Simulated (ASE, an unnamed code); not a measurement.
# BN(111) slab, H on both faces (250 atoms): support functions against a reference, part 2 of 2

Wanted: errors and times of a linear-scaling basis for BN(111) slab, H on both faces (250 atoms). A setting counts as converged where the r.m.s. difference of forces stays under 1 % of the r.m.s. force.

unnamed code; Kohn-Sham DFT, PBEsol, PAW (set soft_2), plane waves.

The cell: 100 B, 100 N and 50 H. Beside vacuum, support functions can miss their usual error bounds without a warning. Sampling is at Γ alone, for a cell whose shortest periodic width is 11 Å.

So far: Set-up; Plane-wave single point.

## 3. Distances and neighbours

These statistics describe the geometry on which the runs were made.

Normalised to the volume that the atoms fill. Pair distribution functions g(r), in bins of 0.2 Å:

```tsv
r (Å)	total	B-B	B-N	B-H	N-N	N-H	H-H
0.90	0.17	0.00	0.00	0.00	0.00	1.05	0.00
1.10	0.50	0.00	0.00	1.18	0.00	1.97	0.00
1.30	0.16	0.00	0.00	0.99	0.00	0.00	0.00
1.50	2.75	0.00	8.59	0.00	0.00	0.00	0.00
1.70	0.30	0.00	0.94	0.00	0.00	0.00	0.00
1.90	0.00	0.00	0.00	0.00	0.00	0.00	0.00
2.10	0.33	0.00	0.00	2.03	0.00	0.03	0.00
2.30	0.29	0.00	0.00	0.03	0.00	1.80	0.00
2.50	3.45	9.35	0.00	0.00	9.43	0.00	10.91
2.70	0.68	0.65	0.00	0.55	0.56	2.38	0.51
2.90	1.47	0.00	3.63	1.79	0.00	0.09	0.00
3.10	1.00	0.00	3.13	0.00	0.00	0.00	0.00
3.30	0.20	0.00	0.00	0.84	0.00	0.38	0.00
3.50	0.46	0.67	0.00	0.33	0.68	1.21	0.00
3.70	0.54	1.49	0.00	0.39	1.48	0.00	0.00
3.90	1.33	0.00	3.85	0.61	0.00	0.00	0.00
4.10	0.21	0.00	0.07	0.58	0.00	0.58	0.00
4.30	0.65	0.99	0.00	0.59	0.79	1.52	0.62
4.50	1.97	4.73	0.00	0.97	4.93	0.89	3.19
4.70	1.14	0.00	3.11	0.72	0.00	0.17	0.00
4.90	0.12	0.00	0.00	0.00	0.00	0.74	0.00
5.10	0.99	2.14	0.00	0.75	2.15	0.47	2.86
5.30	1.42	0.01	3.45	1.30	0.00	0.67	0.00
5.50	0.36	0.00	0.14	0.87	0.00	1.11	0.00
5.70	0.98	2.86	0.00	0.14	2.86	0.25	0.00
5.90	0.52	0.00	1.46	0.00	0.00	0.30	0.00
6.10	0.21	0.01	0.01	0.52	0.01	0.76	0.00
6.30	0.45	0.78	0.06	0.97	0.79	0.12	0.00
```

Bonds by pair of elements; cutoffs follow the first minimum of g(r), held within bounds set by covalent radii, and pairs that aren't listed don't count as bonded:

```tsv
pair A-B	cutoff (Å)	bonds	mean length (Å)	spread (Å)	shortest (Å)	B about A	A about B
B-N	1.89	375	1.57	0.029	1.48	3.75	3.75
B-H	1.44	25	1.20	0.025	1.15	0.25	0.5
N-H	1.27	25	1.02	0.028	0.968	0.25	0.5
```

How many atoms have how many bonded neighbours:

```tsv
element	mean	1	4
B	4	0	100
H	1	50	0
N	4	0	100
```

Bond angles (no mean is given where the spread exceeds 20°):

```tsv
angle	count	mean (°)	spread (°)
B-N-B	525	109	1.5
N-B-N	525	110	1.5
B-N-H	75	110	2
H-B-N	75	109	1.8
```

For some of the pairs, g(r) has its first main peak near 2.56 Å (B-B), 1.56 Å (B-N), 1.20 Å (B-H), 2.56 Å (N-N), 1.02 Å (N-H) and 2.56 Å (H-H). By these cutoffs all B atoms have 4, all H atoms have 1 and all N atoms have 4 bonded neighbours. The B-N-B angle averages 109° with a spread of 1.5°.

A closer look about H246, picked at random: 11 atoms, nearest first, numbered in the order of the input, with positions taken from that point.

```tsv
atom	x	y	z	distance (Å)	bonds	Löwdin charge (e)	Fx	Fy	Fz (eV/Å)
H246	0.00	0.00	0.00	0.00	1	0.06	0.03	-0.07	-0.13
B183	-0.02	0.01	-1.22	1.22	4	0.08	0.86	-0.83	1.16
N192	-1.23	0.72	-1.73	2.24	4	-0.22	-0.87	1.35	-1.92
N32	1.28	0.73	-1.74	2.28	4	-0.22	0.50	0.59	-1.59
N24	0.02	-1.48	-1.78	2.31	4	-0.22	0.13	0.32	-0.02
H244	-1.22	-2.20	-0.02	2.51	1	0.07	-0.13	-0.09	0.49
H236	-2.52	-0.02	-0.03	2.52	1	0.07	0.05	0.05	0.36
H238	-1.26	2.21	0.01	2.54	1	0.07	-0.07	0.06	-0.11
H248	1.30	2.21	0.01	2.56	1	0.06	0.07	0.05	-0.11
H204	1.28	-2.22	0.02	2.56	1	0.07	0.09	0.20	0.17
H206	2.60	0.01	-0.04	2.60	1	0.07	-0.17	-0.06	0.64
```

The column of bonds counts only the pairs B-N within 1.89 Å, B-H within 1.44 Å, N-H within 1.27 Å; other neighbours, such as metal atoms beside each other in a compound, aren't counted, and periodic images can show an atom twice.

## 4. Support functions medium

The cell is solved in localised support functions.

This step: Kohn-Sham DFT, PBEsol, PAW (set soft_2), localised support functions (medium) (unnamed code).

Contents of input.yaml:

```yaml
crystal:
  lattice:
    - [12.78449, 0.0, 0.0]
    - [6.39225, 11.07169, 0.0]
    - [0.0, 0.0, 20.99502]
  atoms:
    [... the 250 atom lines of step 2 ...]
kpoints:
  mp_grid: { grid: [1, 1, 1] }
hamiltonian:
  xc: pbesol
scf:
  occupations: { method: fermi_dirac, width: 0.025 }
  eigensolver: { kind: { support_functions: { accuracy: medium } } }
  mixing: { beta: 0.4 }
  max_iter: 150
output:
  forces: true
  eigenvalues: true
```

Run with:

```
> dft run input.yaml --threads 8 --pin off --max-ram 15872MiB --backend cpu --events-out ev --progress --plain --runs-dir out
```

Numbers of over 12 decimals in the logs are rounded to 6 here.

What it wrote:

```text
Warning: scf.eigensolver.kind.support_functions: disabling space-group detection — the functions' gradient is summed over unrotated k-points, so no spatial operation reduces the k-mesh or symmetrises the density; time reversal is kept, so that k and −k are solved as one point where they differ and the mesh holds both, and exact exchange and, on two spinor components, a DFT+U term hold to it where the run has them: [...]
settings of this run that can trade accuracy for cost: scf.eigensolver.kind.support_functions [...]
[...]
Crystal: 250 atoms, lattice volume = 2971.759 Å³
Basis set: ecut = 420 eV, 58079 PW (Γ), exchange–correlation on 180×180×288 points (8 copies of the dense FFT grid, shifted against one another)
Bands: 510, of which v1, the nominal top of the filled ones, is band 425 counted from 1 (424 counted from 0)
Symmetry: 1 space group operations
k-points: 1
[...]
SCF iter   1: F=—  HF=-54193.461059 eV  |F-HF|=—  |Δ(HF+E_count)|=         —  Δρ=9.06e-2  dr2=3.22e2  ethr=1.00e-1
[...]
SCF iter  21: F=—  HF=-54131.553257 eV  |F-HF|=—  |Δ(HF+E_count)|=   8.35e-4  Δρ=1.40e-5  dr2=6.80e-6  ethr=3.74e-9  κ⁻¹=5.0e-5(r=7)
SCF iter  22: F=-54131.553262 eV  HF=-54131.553262 eV  |F-HF|=4.97e-7  |Δ(HF+E_count)|=   5.23e-6  Δρ=6.83e-6  dr2=2.74e-6  ethr=8.00e-10
SCF 1 converged in 22 iterations: F = -54131.575121 eV  dr2 = 2.74e-6
[...]
SCF converged after 22 iterations
Stability not checked: this state was not tested for a lower state beside it, because the mixer in use, unlike msr1, does not test its closes by its own steps (another_mixer; see scf.mixing.algorithm and scf.lower_state_search)
Free energy (F): -54131.575121 eV
[...]
Internal energy: -54131.494282 eV  (E = F + TS)
E sigma→0 (E₀):  -54131.534701 eV
Entropy (-TS):   -0.080839 eV (-0.323 meV/atom)
Fermi energy:    2.620264 eV
[...]
Σ components = -54131.575121   (vs F -54131.575121, Δ=0.00e0)
--- Forces (eV/Å), atoms counted from 1 ---
  atom   1  B      0.55430084    -1.66261063     0.47324519
  atom   2  N     -0.02657884     0.12059284     0.79577795
  atom   3  B      0.19565431     0.94428890     0.57532008
  atom   4  N      0.01959386     0.26923949    -1.53108834
[...]
atom 250  H     -0.08375189    -0.03781119     1.41759703
  max |Σ_I F_I| component: 2.06e-2 eV/Å
--- Band table (eV) ---
[...]
```

The job ended after 4.1 min (8 threads of Arm Neoverse V1, shared host; peak memory 6.4 GiB; 32 min of CPU time).

The program notes that the band table was not solved further than the SCF left it and it switched symmetry off.

Keys that differ from the reference: support_functions.accuracy = "medium", scf.max_iter = 150 and scf.mixing.beta = 0.4.

Forces differ from the reference by 3.4 meV/Å r.m.s., 0.32 % of their size, within a tolerance of 1 %; the energy by -3.8 meV/atom. It took 4.1 min and 22 cycles; the reference's time can't be set against it, since the two runs asked for unlike analyses.

## 5. Cost against change

Differences are against the plane-wave reference (Kohn-Sham DFT, PBEsol, PAW (set soft_2), plane waves), whose r.m.s. force component is 1.06 eV/Å. Energies are set beside the reference only for runs with its functional, potentials and electron count. Times are for 8 threads of Arm Neoverse V1, shared host. The reference's time includes the DOS and grids, which some other runs skip.

```tsv
run	Δ force, r.m.s. (meV/Å)	share of r.m.s. force (%)	Δ energy (meV/atom)	cycles	time	host memory (GiB)
reference	-	-	-	27	1.9 min	4.9
support functions medium	3.41	0.322	-3.80	22	4.1 min	6.4
```

## 6. What came out

```json
{
  "free energy per atom": "-216.5225 eV/atom",
  "r.m.s. force component": "1.058 eV/Å",
  "wall time of the 2 DFT runs": "6 min"
}
```

What this shows: Against plane waves at 420 eV, the forces differ by 3.4 meV/Å (0.32 %) with support functions medium. At 250 atoms the run with support functions medium takes roughly 2.2 times the time of plane waves (whose run also made extra analyses, so the like-for-like ratio is larger), in 22 SCF cycles against 27. Differences between support functions and plane waves include what basis error the plane-wave run still has.

Counting bands leaves a spacing of only 0.057 eV (at Γ alone), which the smearing bridges: 4 levels are partly filled by over 2 %, so a gap, if any, is small at this level. Counting bonds as in the table, all B atoms have 4, all H atoms have 1 and all N atoms have 4 bonded neighbours.

What to keep in mind: The geometry was built by rule, was displaced at random and isn't relaxed at this level: its force components are 1.1 eV/Å r.m.s. The slab bears a dipole and has periodic images along its normal, so a spurious field crosses the vacuum.

[Logs are printed without paths, hosts, clocks, repeated set-up lines and the standing remarks that a program may print on its own settings, such as how far it seeks lower states.]

[Hosts, paths, dates, database ids (printed as entryN), source tags and the programs' standing remarks are cut or masked in the printed files.]
